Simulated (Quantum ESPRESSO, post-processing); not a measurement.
# 2H-WSeTe, 1 layer, stepped through biaxial strain, part 2 of 2

Aim: how the results for 2H-WSeTe, 1 layer change with biaxial strain.

Quantum ESPRESSO 7.5; plane-wave DFT, PBE, GBRV ultrasoft pseudopotentials.

So far. Step 9 (Relaxing the ions, 3 %): The relaxation lowers the energy by 7 meV an atom.

## 10. Ground state, 3 %

Contents of m7.scf.in:

```
&control
  prefix = 'm7.scf'
  outdir = './out'
  pseudo_dir = './pseudo'
  calculation = 'scf'
  tprnfor = .true.
  tefield = .true.
  dipfield = .true.
/
&system
  ibrav = 0
  nat = 3
  ntyp = 3
  ecutwfc = 40
  ecutrho = 200
  occupations = 'smearing'
  smearing = 'fd'
  degauss = 0.002
  edir = 3
  emaxpos = 0.97
  eopreg = 0.04
  eamp = 0.0
  nbnd = 17
/
&electrons
  conv_thr = 1e-09
  mixing_beta = 0.4
  electron_maxstep = 120
  mixing_mode = 'plain'
/
ATOMIC_SPECIES
  Te  127.6000  te_pbe_v1.uspp.F.UPF
  W   183.8400  w_pbe_v1.2.uspp.F.UPF
  Se  78.9710  se_pbe_v1.uspp.F.UPF
CELL_PARAMETERS angstrom
  3.54325345288000 0.00000000000000 0.00000000000000
  -1.77162672644000 3.06854750299000 0.00000000000000
  0.00000000000000 0.00000000000000 18.85754675600000
ATOMIC_POSITIONS crystal
  Te  0.333333333300 0.666666666700 0.409166510900
  W   0.000000000000 0.000000000000 0.506757670200
  Se  0.333333333300 0.666666666700 0.590925055800
K_POINTS automatic
  12 12 1 0 0 0
```

Run with:

```console
$ OMP_NUM_THREADS=1 mpirun -n 8 pw.x -nk 8 -in m7.scf.in > m7.scf.out
```

The job ended after 29 s (8 MPI ranks of Arm Neoverse V1, shared host; peak memory 0.95 GiB; 3.9 min of CPU time).

Numbers from this step:

| Property | Result |
| --- | --- |
| free energy | -3119.6693 eV |
| Fermi energy | 0.7069 eV |
| dipole along the normal | -0.04139 e·Å |
| valence top, on the run's zero | 0.2355 eV |
| conduction bottom, on the run's zero | 1.177 eV |
| gap by band count | 0.9416 eV |

## 11. Relaxing the ions, 4 %

Contents of m8.relax.in:

```
&control
  prefix = 'm8.relax'
  outdir = './out'
  pseudo_dir = './pseudo'
  nstep = 40
  forc_conv_thr = 0.0003
  calculation = 'relax'
  tstress = .true.
/
&system
  ibrav = 0
  nat = 3
  ntyp = 3
  ecutwfc = 50
  ecutrho = 250
  occupations = 'smearing'
  smearing = 'fd'
  degauss = 0.002
/
&electrons
  conv_thr = 1e-09
  mixing_beta = 0.4
  electron_maxstep = 120
  mixing_mode = 'plain'
/
&ions
/
ATOMIC_SPECIES
  Te  127.6000  te_pbe_v1.uspp.F.UPF
  W   183.8400  w_pbe_v1.2.uspp.F.UPF
  Se  78.9710  se_pbe_v1.uspp.F.UPF
CELL_PARAMETERS angstrom
  3.57765397184000 0.00000000000000 0.00000000000000
  -1.78882698592000 3.09833922632000 0.00000000000000
  0.00000000000000 0.00000000000000 18.85754675600000
ATOMIC_POSITIONS crystal
  Te  0.333333333300 0.666666666700 0.407024988500
  W   0.000000000000 0.000000000000 0.506884014100
  Se  0.333333333300 0.666666666700 0.592940234400
K_POINTS automatic
  12 12 1 0 0 0
```

Run with:

```console
$ OMP_NUM_THREADS=1 mpirun -n 8 pw.x -nk 8 -in m8.relax.in > m8.relax.out
```

Run time: 66 s. Hardware: 8 MPI ranks; peak memory 1.5 GiB.

Step by step:

| step | energy less that of the first step (eV) | largest force (eV/Å) |
| --- | --- | --- |
| 1 | 0.0000 | 0.7493 |
| 2 | -0.0185 | 0.5408 |
| 3 | -0.0320 | 0.3016 |
| 4 | -0.0380 | 0.0215 |
| 5 | -0.0381 | 0.0031 |

The atoms that moved most (Å):

| atom | dx | dy | dz | length |
| --- | --- | --- | --- | --- |
| Te1 | 0.000 | 0.000 | 0.053 | 0.053 |
| Se3 | 0.000 | 0.000 | -0.050 | 0.050 |

Final coordinates:

```cif
data_structure
_symmetry_space_group_name_H-M 'P 1'
_symmetry_Int_Tables_number 1
_cell_length_a 3.5777
_cell_length_b 3.5777
_cell_length_c 18.8575
_cell_angle_alpha 90.000
_cell_angle_beta 90.000
_cell_angle_gamma 120.000
_cell_volume 209.03
loop_
_atom_site_label
_atom_site_type_symbol
_atom_site_fract_x
_atom_site_fract_y
_atom_site_fract_z
_atom_site_occupancy
Te1 Te 0.33333 0.66667 0.40983 1
W2 W 0.00000 0.00000 0.50672 1
Se3 Se 0.33333 0.66667 0.59030 1
```

The relaxation lowers the energy by 13 meV an atom.

This step gave:

| Item | Value |
| --- | --- |
| free energy | -3119.6935 eV |
| Fermi energy | 0.5691 eV |

## 12. SCF with pw.x, 4 %

Contents of m8.scf.in:

```
&control
  prefix = 'm8.scf'
  outdir = './out'
  pseudo_dir = './pseudo'
  calculation = 'scf'
  tprnfor = .true.
  tefield = .true.
  dipfield = .true.
/
&system
  ibrav = 0
  nat = 3
  ntyp = 3
  ecutwfc = 40
  ecutrho = 200
  occupations = 'smearing'
  smearing = 'fd'
  degauss = 0.002
  edir = 3
  emaxpos = 0.97
  eopreg = 0.04
  eamp = 0.0
  nbnd = 17
/
&electrons
  conv_thr = 1e-09
  mixing_beta = 0.4
  electron_maxstep = 120
  mixing_mode = 'plain'
/
ATOMIC_SPECIES
  Te  127.6000  te_pbe_v1.uspp.F.UPF
  W   183.8400  w_pbe_v1.2.uspp.F.UPF
  Se  78.9710  se_pbe_v1.uspp.F.UPF
CELL_PARAMETERS angstrom
  3.57765397184000 0.00000000000000 0.00000000000000
  -1.78882698592000 3.09833922632000 0.00000000000000
  0.00000000000000 0.00000000000000 18.85754675600000
ATOMIC_POSITIONS crystal
  Te  0.333333333300 0.666666666700 0.409834754900
  W   0.000000000000 0.000000000000 0.506718384200
  Se  0.333333333300 0.666666666700 0.590296097900
K_POINTS automatic
  12 12 1 0 0 0
```

Run with:

```console
$ OMP_NUM_THREADS=1 mpirun -n 8 pw.x -nk 8 -in m8.scf.in > m8.scf.out
```

It took 31 s on 8 MPI ranks; peak memory 1.3 GiB.

This step gave:

```
free energy                          : -3119.6216 eV
Fermi energy                         : 0.5731 eV
dipole along the normal              : -0.04143 e·Å
valence top, on the run's zero       : 0.1891 eV
conduction bottom, on the run's zero : 0.9626 eV
gap by band count                    : 0.7735 eV
```

## 13. The series side by side

The series in one table, energies over the lowest:

| biaxial strain | energy (eV) | gap along the path (eV) | upper vacuum level over the valence top of the mesh (eV) | lower vacuum level over that top (eV) |
| --- | --- | --- | --- | --- |
| -4 % | 0.1412 | 1.295 | 5.185 | 4.422 |
| -3 % | 0.0786 | 1.327 | 5.199 | 4.447 |
| -2 % | 0.0350 | 1.361 | 5.219 | 4.477 |
| -1 % | 0.0092 | 1.394 | 5.243 | 4.51 |
| 0 % | 0.0000 | 1.353 | 5.27 | 4.548 |
| 1 % | 0.0062 | 1.24 | 5.302 | 4.59 |
| 2 % | 0.0271 | 1.124 | 5.324 | 4.622 |
| 3 % | 0.0617 | 0.9415 | 5.271 | 4.582 |
| 4 % | 0.1092 | 0.7734 | 5.224 | 4.548 |

## 14. The arithmetic

A parabola through the energies within ±2 % has E = 77.70 eV × ε² -0.189 eV × ε; for the curvature, over A = 10.249 Å² this is 77.70 × 1/10.249 × 16.02 = 121 N/m.

## 15. What came out

- C11 + C12: 121 N/m
- gap along the path, at -4 % and at 4 %: 1.30, 0.77 eV
- upper vacuum level over the valence top of the mesh, at -4 % and at 4 %: 5.18, 5.22 eV
- lower vacuum level over that top, at -4 % and at 4 %: 4.42, 4.55 eV

The series holds 9 members; C11 + C12: 121 N/m (PBE, GBRV ultrasoft). The energy is lowest near zero strain. From -4 % to 4 % the gap along the path goes from 1.30 to 0.77 eV by way of 1.39 at -1 %. From -4 % to 4 % the upper vacuum level over the valence top of the mesh goes from 5.18 to 5.22 eV by way of 5.32 at 2 %. From -4 % to 4 % the lower vacuum level over that top goes from 4.42 to 4.55 eV by way of 4.62 at 2 %. Semilocal gaps are too small; the 1×1 cell can't ripple over many cells under compression as a free sheet would. No spin-orbit coupling.

[Logs are printed without paths, hosts, clocks, repeated set-up lines and the standing remarks that a program may print on its own settings, such as how far it seeks lower states.]

[Hosts, paths, dates, database ids (printed as entryN), source tags and the programs' standing remarks are cut or masked in the printed files.]

[Maps of the electrostatic potential energy from the unnamed code leave out the sawtooth potential of an applied field or a dipole correction, so their vacuum need not be flat; planar profiles and work functions include it.]
